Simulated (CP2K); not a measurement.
Two runs for the F K edge of trifluoromethylacetylene. Run A: CP2K XAS_TDP, all-electron GAPW, PBEh(45%), aug-cc-pVDZ, TDA, no relativity. Run B differs in one setting.

First lines with a strength over 0.0015. A:

| atom | energy (eV) | states | strength, one atom |
| --- | --- | --- | --- |
| F4 (bonded to C), 3 alike | 683.28 | 1 | 0.0286 |
|  | 684.52 | 1 | 0.0044 |
|  | 686.28 | 1 | 0.0088 |
|  | 686.64 | 1 | 0.0139 |
|  | 687.02 | 1 | 0.0025 |

B:

| atom | energy (eV) | states | strength, one atom |
| --- | --- | --- | --- |
| F4 (bonded to C), 3 alike | 689.76 | 1 | 0.0283 |
|  | 691.00 | 1 | 0.0044 |
|  | 692.76 | 1 | 0.0088 |
|  | 693.12 | 1 | 0.0137 |
|  | 693.50 | 1 | 0.0024 |

Which was it: scalar relativity switched on, GW2X switched on, the basis, the functional?

GW2X switched on. GW2X shifts an atom's lines together and keeps their spacings. Against PBEh(45%) in aug-cc-pVDZ, the leading line moves by +6.48 eV, to 689.76 eV.

What the underlying runs cost (CP2K, core-level spectrum, PBEh(45%), all-electron, C3HF3, 7 atoms, basis aug-cc-pVDZ): 2 runs, 15 to 17 s each, on 2 threads of Arm Neoverse V1, shared host.

[Hosts, paths, dates, database ids (printed as entryN), source tags and the programs' standing remarks are cut or masked in the printed files.]
